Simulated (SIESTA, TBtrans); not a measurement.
# Transport through 3 layers of LiF(001) between ordered CoFe, Fe at both faces (100) leads (relaxed at zero bias, lead layers held), part 3 of 4

Aim: how much does the transmission of 3 layers of LiF(001) between ordered CoFe, Fe at both faces (100) leads (relaxed at zero bias, lead layers held) hang on the level of theory, and what does each level cost? The current runs along the third cell vector; the first and last atoms are layers of the leads.

SIESTA 5.4.2 and TBtrans 5.4.2; PBE, numerical atomic orbitals (DZP), PseudoDojo norm-conserving files converted to PSML; other levels are named step by step (the session's first sound run).

So far. Step 3 (Bulk run of the lead): SIESTA lists orbital radii in bohr. The longest on the lead's atoms, 6.58 bohr, is 3.48 Å, so two such orbitals overlap up to 6.96 Å; the nearest atoms of layers two apart are 10.20 Å apart. The projectors of the pseudopotentials let the Hamiltonian reach a little farther than the overlap. Step 4 (Self-consistent junction, 0 V, case PBE, DZP, periodic): This run is periodic; the leads' self-energies come in only at the next step.

## (5) Transmission at zero bias, case PBE, DZP, periodic

This step: PBE, numerical atomic orbitals (DZP), PseudoDojo norm-conserving files converted to PSML; Hamiltonian of the periodic cell between leads' self-energies (TBtrans 5.4.2).

With the Hamiltonian fixed, the transmission follows on an energy grid along the real axis; no further self-consistency is needed.

Input file TBT.fdf:

```
TS.Voltage 0 eV
TBT.HS DEV.TSHS
%block TBT.k
  18 0 0 0.0
  0 18 0 0.0
  0 0 1 0.0
%endblock TBT.k
%block TBT.Contour.line
  from -1.02 eV to 1.02 eV
  delta 0.04 eV
  method mid-rule
%endblock TBT.Contour.line
TBT.T.Bulk true
TBT.DOS.Gf true
TBT.T.Eig 0
TBT.Elecs.Eta 0.0001 eV
%include DEV.fdf
```

On the command line:

```console
$ OMP_NUM_THREADS=1 mpirun -n 4 tbtrans TBT.fdf > periodic.tbt0.out
```

The log of the run:

```text
[set-up: chosen lines alone; mixer, timer, moment and ruler lines and repeats of a warning are left out throughout]
                           *  WELCOME TO TBtrans  *
reinit: Reading from file TBT.fdf
reinit: System Label: DEV
tbt: Number of transport k-points = 164
tbt: Electronic temperature (reference)             =  300.0000 K
tbt: No applied bias
tbt:           >> Electrodes <<
tbt: >> Left
tbt:   Chemical shift                               =    0.000000 eV
tbt:   Electronic temperature                       =  300.000000 K
tbt:   Electrode self-energy imaginary Eta          =  0.1000E-03 eV
tbt: >> Right
tbt:   Chemical shift                               =    0.000000 eV
tbt:   Electronic temperature                       =  300.000000 K
tbt:   Electrode self-energy imaginary Eta          =  0.1000E-03 eV
ts:              >> TBtrans contour <<
 Left principal cell is perfect!
 Right principal cell is perfect!
Region (11): [A]-device
  [ 7 -- 17 ]
  [ 1 -- 6 ]
  [ 18 -- 23 ]
  [ 14 -- 17 ]
Region (3): [TRI] device region
tbt: [memory] sum of electrode and sparse: 9.821 MB
tbt: Estimated file size of DEV.TBT_UP.nc: 12.231 MB
[...]
Currents (ensure entire Fermi function window):
Left -> Right, V [V] / I [A]:  0.00000     V /  0.00000     A
Left -> Right, V [V] / P [W]:  0.00000     V /  0.00000     W
[...]
tbt: Estimated file size of DEV.TBT_DN.nc: 12.231 MB
[...]
Currents (ensure entire Fermi function window):
Left -> Right, V [V] / I [A]:  0.00000     V /  0.00000     A
Left -> Right, V [V] / P [W]:  0.00000     V /  0.00000     W
```

Elapsed: 8.4 min, on 4 MPI ranks of Arm Neoverse V2, shared host; peak memory 0.29 GiB.

Numbers from this step:

```yaml
transmission_of_spin_up: 1.67e-4
transmission_of_spin_down: 1.46e-4
open_channels_spin_up: 1.157
open_channels_spin_down: 0.7736
conductance: 5.04e-4 G₀
conductance_per_area: 4.78e11 S/m²
```

Each spin. Transmission against energy, zero at the Fermi level:

| energy (eV) | up | down |
| --- | --- | --- |
| -1.000 | 7.4e-5 | 1.3e-4 |
| -0.920 | 7.6e-5 | 1.5e-4 |
| -0.800 | 1.3e-4 | 2.1e-4 |
| -0.720 | 1.4e-4 | 3.5e-4 |
| -0.600 | 1.3e-4 | 4.3e-4 |
| -0.520 | 1.3e-4 | 8.7e-4 |
| -0.440 | 1.3e-4 | 9.3e-5 |
| -0.320 | 1.2e-4 | 7.0e-6 |
| -0.240 | 1.2e-4 | 1.5e-5 |
| -0.160 | 1.3e-4 | 5.3e-4 |
| -0.040 | 1.5e-4 | 0.00249 |
| 0.000 | 1.7e-4 | 1.5e-4 |
| 0.040 | 1.9e-4 | 1.2e-4 |
| 0.080 | 0.00658 | 1.8e-4 |
| 0.160 | 1.4e-4 | 4.3e-4 |
| 0.240 | 1.5e-4 | 3.9e-4 |
| 0.320 | 1.5e-4 | 2.8e-4 |
| 0.440 | 1.8e-4 | 3.2e-4 |
| 0.520 | 1.6e-4 | 4.1e-4 |
| 0.600 | 1.8e-4 | 0.00232 |
| 0.720 | 1.6e-4 | 6.5e-4 |
| 0.800 | 1.8e-4 | 0.00282 |
| 0.920 | 0.00364 | 0.00238 |
| 1.000 | 1.7e-4 | 0.00327 |

At the mean Fermi level; k in fractions of b1, b2. Transmission by k, spin up, the first 40 of 164 rows:

| k1 | k2 | weight | t |
| --- | --- | --- | --- |
| -0.4444 | 0 | 0.006173 | 4.82e-4 |
| -0.3889 | 0 | 0.006173 | 2.41e-4 |
| -0.3333 | 0 | 0.006173 | 4.93e-4 |
| -0.2778 | 0 | 0.006173 | 3.73e-4 |
| -0.2222 | 0 | 0.006173 | 6.91e-5 |
| -0.1667 | 0 | 0.006173 | 4.24e-5 |
| -0.1111 | 0 | 0.006173 | 4.33e-4 |
| -0.05556 | 0 | 0.006173 | 1.00e-3 |
| 0 | 0 | 0.003086 | 0.001275 |
| 0.5 | 0 | 0.003086 | 2.55e-12 |
| -0.4444 | 0.05556 | 0.006173 | 2.70e-4 |
| -0.3889 | 0.05556 | 0.006173 | 3.79e-4 |
| -0.3333 | 0.05556 | 0.006173 | 4.79e-4 |
| -0.2778 | 0.05556 | 0.006173 | 3.53e-4 |
| -0.2222 | 0.05556 | 0.006173 | 7.72e-5 |
| -0.1667 | 0.05556 | 0.006173 | 2.40e-5 |
| -0.1111 | 0.05556 | 0.006173 | 3.25e-4 |
| -0.05556 | 0.05556 | 0.006173 | 7.77e-4 |
| 0 | 0.05556 | 0.006173 | 1.00e-3 |
| 0.05556 | 0.05556 | 0.006173 | 7.77e-4 |
| 0.1111 | 0.05556 | 0.006173 | 3.25e-4 |
| 0.1667 | 0.05556 | 0.006173 | 2.40e-5 |
| 0.2222 | 0.05556 | 0.006173 | 7.72e-5 |
| 0.2778 | 0.05556 | 0.006173 | 3.53e-4 |
| 0.3333 | 0.05556 | 0.006173 | 4.79e-4 |
| 0.3889 | 0.05556 | 0.006173 | 3.79e-4 |
| 0.4444 | 0.05556 | 0.006173 | 2.70e-4 |
| 0.5 | 0.05556 | 0.006173 | 0.002918 |
| -0.4444 | 0.1111 | 0.006173 | 8.97e-5 |
| -0.3889 | 0.1111 | 0.006173 | 7.67e-5 |
| -0.3333 | 0.1111 | 0.006173 | 1.83e-4 |
| -0.2778 | 0.1111 | 0.006173 | 4.19e-5 |
| -0.2222 | 0.1111 | 0.006173 | 1.07e-4 |
| -0.1667 | 0.1111 | 0.006173 | 2.34e-7 |
| -0.1111 | 0.1111 | 0.006173 | 1.13e-4 |
| -0.05556 | 0.1111 | 0.006173 | 3.25e-4 |
| 0 | 0.1111 | 0.006173 | 4.33e-4 |
| 0.05556 | 0.1111 | 0.006173 | 3.25e-4 |
| 0.1111 | 0.1111 | 0.006173 | 1.13e-4 |
| 0.1667 | 0.1111 | 0.006173 | 2.34e-7 |

Mulliken DOS an atom, spin up over height of the atomic layer and energy from the Fermi level.

Ten even steps from '_' (0.001 states/eV) to '@' (0.287 states/eV), each cell a mean:
```
++++______**++**
++++____..%%**##
++++______++==++
==++______++====
==++______++====
==++______++====
++++______++==++
++++______++====
++++______++====
++**______++==++
%%@@..____**++**
++++______++==++
++++______++==++
====______======
====______======
====______======
====______======
++==______====++
++==______==++++
++==______==++++
**==______==****
@@**______**@@@@
```
Columns: height of the atomic layer (Å) from 9.30 to 22.2 (not evenly spaced); rows upwards: energy from the Fermi level (eV) from -1 to 1.

At the mean Fermi level; k in fractions of b1, b2. Transmission by k, spin down, the first 40 of 164 rows:

| k1 | k2 | weight | t |
| --- | --- | --- | --- |
| -0.4444 | 0 | 0.006173 | 7.21e-4 |
| -0.3889 | 0 | 0.006173 | 2.91e-4 |
| -0.3333 | 0 | 0.006173 | 1.05e-5 |
| -0.2778 | 0 | 0.006173 | 2.49e-11 |
| -0.2222 | 0 | 0.006173 | 1.57e-10 |
| -0.1667 | 0 | 0.006173 | 7.91e-4 |
| -0.1111 | 0 | 0.006173 | 9.36e-5 |
| -0.05556 | 0 | 0.006173 | 5.93e-7 |
| 0 | 0 | 0.003086 | 2.81e-7 |
| 0.5 | 0 | 0.003086 | 7.31e-4 |
| -0.4444 | 0.05556 | 0.006173 | 7.66e-4 |
| -0.3889 | 0.05556 | 0.006173 | 3.09e-4 |
| -0.3333 | 0.05556 | 0.006173 | 1.07e-5 |
| -0.2778 | 0.05556 | 0.006173 | 9.77e-12 |
| -0.2222 | 0.05556 | 0.006173 | 4.56e-11 |
| -0.1667 | 0.05556 | 0.006173 | 9.27e-4 |
| -0.1111 | 0.05556 | 0.006173 | 5.20e-5 |
| -0.05556 | 0.05556 | 0.006173 | 1.80e-7 |
| 0 | 0.05556 | 0.006173 | 5.93e-7 |
| 0.05556 | 0.05556 | 0.006173 | 1.80e-7 |
| 0.1111 | 0.05556 | 0.006173 | 5.20e-5 |
| 0.1667 | 0.05556 | 0.006173 | 9.27e-4 |
| 0.2222 | 0.05556 | 0.006173 | 4.56e-11 |
| 0.2778 | 0.05556 | 0.006173 | 9.77e-12 |
| 0.3333 | 0.05556 | 0.006173 | 1.07e-5 |
| 0.3889 | 0.05556 | 0.006173 | 3.09e-4 |
| 0.4444 | 0.05556 | 0.006173 | 7.66e-4 |
| 0.5 | 0.05556 | 0.006173 | 0.001225 |
| -0.4444 | 0.1111 | 0.006173 | 3.68e-5 |
| -0.3889 | 0.1111 | 0.006173 | 2.96e-4 |
| -0.3333 | 0.1111 | 0.006173 | 5.76e-5 |
| -0.2778 | 0.1111 | 0.006173 | 1.22e-11 |
| -0.2222 | 0.1111 | 0.006173 | 2.53e-11 |
| -0.1667 | 0.1111 | 0.006173 | 2.25e-5 |
| -0.1111 | 0.1111 | 0.006173 | 5.93e-8 |
| -0.05556 | 0.1111 | 0.006173 | 5.20e-5 |
| 0 | 0.1111 | 0.006173 | 9.36e-5 |
| 0.05556 | 0.1111 | 0.006173 | 5.20e-5 |
| 0.1111 | 0.1111 | 0.006173 | 5.93e-8 |
| 0.1667 | 0.1111 | 0.006173 | 2.25e-5 |

Mulliken DOS an atom, spin down over height of the atomic layer and energy from the Fermi level.

log10 of the mean of each cell in states/eV. Values, 12 rows by 8 columns:
```
 0.1  0.1 -1.7 -2.3 -1.6  0.2  0.1  0.2
 0.2  0.1 -1.6 -2.3 -1.6  0.1  0.2  0.2
 0.4  0.2 -1.5 -2.4 -1.5  0.2  0.4  0.3
 0.1  0.1 -1.7 -2.7 -1.7  0.0  0.1  0.3
-0.2  0.0 -1.8 -3.0 -1.7  0.0 -0.2  0.1
-0.5 -0.1 -1.8 -3.6 -1.6  0.0 -0.5 -0.1
-0.9 -0.2 -1.9 -4.2 -1.9 -0.2 -0.9 -0.5
-1.5 -0.8 -2.8 -4.9 -2.8 -0.8 -1.5 -1.1
-1.8 -1.1 -2.9 -5.0 -2.0 -0.5 -1.5 -1.0
-1.4 -1.0 -2.1 -4.0 -2.1 -1.0 -1.4 -1.2
-0.7 -0.9 -2.2 -4.1 -2.3 -0.9 -0.7 -1.0
-0.3 -0.7 -2.0 -3.4 -2.2 -0.7 -0.3 -1.0
```
Columns: height of the atomic layer (Å) from 9.30 to 22.2 (not evenly spaced); rows upwards: energy from the Fermi level (eV) from -1 to 1.

Each spin. Open channels of the lead against energy, zero at the Fermi level:

| energy (eV) | up | down |
| --- | --- | --- |
| -1.000 | 1.20 | 0.986 |
| -0.920 | 0.987 | 0.863 |
| -0.800 | 0.928 | 0.875 |
| -0.720 | 0.941 | 0.567 |
| -0.600 | 0.978 | 0.210 |
| -0.520 | 0.978 | 0.173 |
| -0.440 | 1.00 | 0.160 |
| -0.320 | 1.09 | 0.194 |
| -0.240 | 1.11 | 0.299 |
| -0.160 | 1.10 | 0.373 |
| -0.040 | 1.13 | 0.595 |
| 0.000 | 1.16 | 0.774 |
| 0.040 | 1.16 | 0.866 |
| 0.160 | 1.14 | 1.79 |
| 0.240 | 1.19 | 2.01 |
| 0.320 | 1.17 | 2.26 |
| 0.440 | 1.24 | 2.45 |
| 0.520 | 1.22 | 2.43 |
| 0.600 | 1.23 | 2.44 |
| 0.720 | 1.23 | 2.22 |
| 0.800 | 1.23 | 2.32 |
| 0.920 | 1.21 | 1.78 |
| 1.000 | 1.23 | 1.66 |

Each spin; device region. Table of density of states by energy, zero at the Fermi level; read off at these points; values in states/eV:

| energy (eV) | up | down |
| --- | --- | --- |
| -1.000 | 1.35 | 1.64 |
| -0.920 | 1.02 | 1.44 |
| -0.800 | 0.759 | 0.973 |
| -0.720 | 0.773 | 0.520 |
| -0.600 | 0.780 | 0.281 |
| -0.520 | 0.755 | 0.272 |
| -0.440 | 0.752 | 0.217 |
| -0.320 | 0.729 | 0.294 |
| -0.240 | 0.747 | 0.440 |
| -0.160 | 0.770 | 1.19 |
| -0.040 | 0.816 | 2.88 |
| 0.000 | 0.838 | 2.52 |
| 0.040 | 0.845 | 1.72 |
| 0.080 | 1.84 | 2.46 |
| 0.160 | 0.790 | 4.11 |
| 0.240 | 0.807 | 4.76 |
| 0.320 | 0.800 | 4.97 |
| 0.440 | 0.844 | 7.44 |
| 0.520 | 0.785 | 8.07 |
| 0.600 | 0.819 | 17.2 |
| 0.720 | 0.774 | 7.05 |
| 0.800 | 0.804 | 8.71 |
| 0.920 | 1.85 | 7.19 |
| 1.000 | 0.796 | 8.16 |

The conductance is 5.0e-4 G0. That is a thermal mean; T at the Fermi level itself gives 1.6e-4 G0, and T(E) is not smooth near it. By hand: With G0 = 2e²/h = 77.48 µS, G = 5.0e-4 × 77.48 µS = 0.0390 µS, a resistance of 25.6 MΩ a cell. Per area that is a resistance of 2.09 Ω µm². The largest transmission for spin up lies at k = (0.50, 0.06), 0.0029. The largest transmission for spin down lies at k = (0.50, 0.06), 0.0012.

## (6) Self-consistent junction, 0 V, case basis SZP

This step: PBE, numerical atomic orbitals (SZP), PseudoDojo norm-conserving files converted to PSML; periodic run of the junction (SIESTA 5.4.2).

Changed here: basis SZP. A smaller basis is cheaper as a rule and a larger one more complete; the conductance shows what that is worth. The electrode was run again at this level first.

Input file DEV.fdf:

```
SystemLabel DEV
NumberOfAtoms 23
NumberOfSpecies 4
%block ChemicalSpeciesLabel
  1 27 Co
  2 26 Fe
  3 9 F
  4 3 Li
%endblock ChemicalSpeciesLabel
LatticeConstant 1.0 Ang
%block LatticeVectors
  2.857000 0.000000 0.000000
  0.000000 2.857000 0.000000
  0.000000 0.000000 31.456000
%endblock LatticeVectors
AtomicCoordinatesFormat Ang
%block AtomicCoordinatesAndAtomicSpecies
  0.000000 0.000000 0.714250 1
  1.428500 1.428500 2.142750 2
  0.000000 0.000000 3.571250 1
  1.428500 1.428500 4.999750 2
  0.000000 0.000000 6.428250 1
  1.428500 1.428500 7.856750 2
  0.000000 -0.000000 9.295826 1
  1.428500 1.428500 10.638065 2
  1.428500 1.428500 12.979181 3
  0.000000 0.000000 12.946721 4
  0.000000 -0.000000 15.013864 3
  1.428500 1.428500 15.013384 4
  1.428500 1.428500 17.045002 3
  0.000000 -0.000000 17.081336 4
  1.428500 1.428500 19.386003 2
  -0.000000 -0.000000 20.735069 1
  1.428500 1.428500 22.189020 2
  0.000000 0.000000 23.599250 1
  1.428500 1.428500 25.027750 2
  0.000000 0.000000 26.456250 1
  1.428500 1.428500 27.884750 2
  0.000000 0.000000 29.313250 1
  1.428500 1.428500 30.741750 2
%endblock AtomicCoordinatesAndAtomicSpecies
%block DM.InitSpin
  1 1.80
  2 2.60
  3 1.80
  4 2.60
  5 1.80
  6 2.60
  7 1.80
  8 2.60
  15 2.60
  16 1.80
  17 2.60
  18 1.80
  19 2.60
  20 1.80
  21 2.60
  22 1.80
  23 2.60
%endblock DM.InitSpin
XC.Functional GGA
XC.Authors PBE
PAO.BasisSize SZP
PAO.EnergyShift 0.01 Ry
PAO.SplitNorm 0.15
Mesh.Cutoff 300 Ry
ElectronicTemperature 300 K
Spin polarized
MaxSCFIterations 200
SCF.MustConverge true
SCF.DM.Tolerance 0.0001
SCF.H.Tolerance 0.001 eV
SCF.Mixer.Method Pulay
SCF.Mixer.Weight 0.05
SCF.Mixer.History 10
WriteMullikenPop 1
PAO.Polarization.NonPerturbative true
%block kgrid.MonkhorstPack
  10 0 0 0.0
  0 10 0 0.0
  0 0 2 0.0
%endblock kgrid.MonkhorstPack
%block TS.Elecs
  Left
  Right
%endblock TS.Elecs
%block TS.Elec.Left
  HS ELEC.TSHS
  DM-init bulk
  chemical-potential Left
  semi-inf-direction -A3
  electrode-position 1
  bulk true
  Eta 0.0001 eV
  Out-of-core true
  tbt.Out-of-core false
%endblock TS.Elec.Left
%block TS.Elec.Right
  HS ELEC.TSHS
  DM-init bulk
  chemical-potential Right
  semi-inf-direction +A3
  electrode-position end -1
  bulk true
  Eta 0.0001 eV
  Out-of-core true
  tbt.Out-of-core false
%endblock TS.Elec.Right
%block TS.ChemPots
  Left
  Right
%endblock TS.ChemPots
%block TS.ChemPot.Left
  mu V/2
  contour.eq
    begin
      C-Left
      T-Left
    end
%endblock TS.ChemPot.Left
%block TS.Contour.C-Left
  part circle
  from -120.0 eV + V/2 to -10 kT + V/2
  points 40
  method g-legendre
%endblock TS.Contour.C-Left
%block TS.Contour.T-Left
  part tail
  from prev to inf
  points 10
  method g-fermi
%endblock TS.Contour.T-Left
%block TS.ChemPot.Right
  mu -V/2
  contour.eq
    begin
      C-Right
      T-Right
    end
%endblock TS.ChemPot.Right
%block TS.Contour.C-Right
  part circle
  from -120.0 eV - V/2 to -10 kT - V/2
  points 40
  method g-legendre
%endblock TS.Contour.C-Right
%block TS.Contour.T-Right
  part tail
  from prev to inf
  points 10
  method g-fermi
%endblock TS.Contour.T-Right
TS.Elecs.Neglect.Principal true
TS.Contours.Eq.Pole 2.5 eV
%block TS.Contours.nEq
  neq
%endblock TS.Contours.nEq
%block TS.Contour.nEq.neq
  part line
  from -|V|/2 - 5 kT to |V|/2 + 5 kT
  delta 0.02 eV
  method mid-rule
%endblock TS.Contour.nEq.neq
Diag.ParallelOverK true
SaveElectrostaticPotential true
DM.UseSaveDM true
SolutionMethod diagon
TS.HS.Save true
```

On the command line:

```console
$ OMP_NUM_THREADS=1 mpirun -n 4 siesta DEV.fdf > szp.scf0.out
```

The log of the run:

```text
[...]
initatomlists: Number of atoms, orbitals, and projectors:     23   263   369
siesta: k-grid: Number of k-points = 116
Attempting to read DM from file... Failed...
InitMesh: MESH = 30 x 30 x 360 = 324000
[...]
iscf     Eharris(eV)        E_KS(eV)     FreeEng(eV)     dDmax    Ef(eV) dHmax(eV)
[...]
scf:   34   -66591.631423   -66591.631374   -66591.656020  0.000167 -3.898979  0.001734
   scf:   35   -66591.631394   -66591.631384   -66591.656020  0.000041 -3.898950  0.001324
   scf:   36   -66591.631390   -66591.631387   -66591.656020  0.000030 -3.898956  0.001171
   scf:   37   -66591.631396   -66591.631391   -66591.656021  0.000060 -3.898942  0.000922
[...]
SCF Convergence by DM+H criterion
max |DM_out - DM_in|         :     0.0000595378
max |H_out - H_in|      (eV) :     0.0009216763
SCF cycle converged after 37 iterations
siesta:         Total =  -66591.631391
siesta:         Fermi =      -3.898942
Job completed
```

Run time: 3.1 min. Hardware: 4 MPI ranks; peak memory 1.1 GiB.

Numbers from this step:

| Item | Value |
| --- | --- |
| free energy | -66591.6560 eV |
| Fermi energy | -3.899 eV |
| orbitals | 263 |

Mulliken moment by atom:

| atom | Mulliken moment (μB) |
| --- | --- |
| Co1 | 1.78 |
| Fe2 | 2.95 |
| Co3 | 1.78 |
| Fe4 | 2.96 |
| Co5 | 1.77 |
| Fe6 | 2.93 |
| Co7 | 1.74 |
| Fe8 | 3.19 |
| F9 | 0.03 |
| Li10 | -0.02 |
| F11 | 0.00 |
| Li12 | 0.01 |
| F13 | 0.03 |
| Li14 | -0.02 |
| Fe15 | 3.19 |
| Co16 | 1.74 |
| Fe17 | 2.93 |
| Co18 | 1.77 |
| Fe19 | 2.96 |
| Co20 | 1.78 |
| Fe21 | 2.95 |
| Co22 | 1.78 |
| Fe23 | 2.94 |

The largest force on an atom between the electrode layers is 0.50 eV/Å.

[end of part 3 of 4]

[Logs are printed without paths, hosts, clocks, repeated set-up lines and the standing remarks that a program may print on its own settings, such as how far it seeks lower states.]

[Hosts, paths, dates, database ids (printed as entryN), source tags and the programs' standing remarks are cut or masked in the printed files.]

[The hand estimate by Mott's formula is printed only where it lies within 25 % of the full integral.]
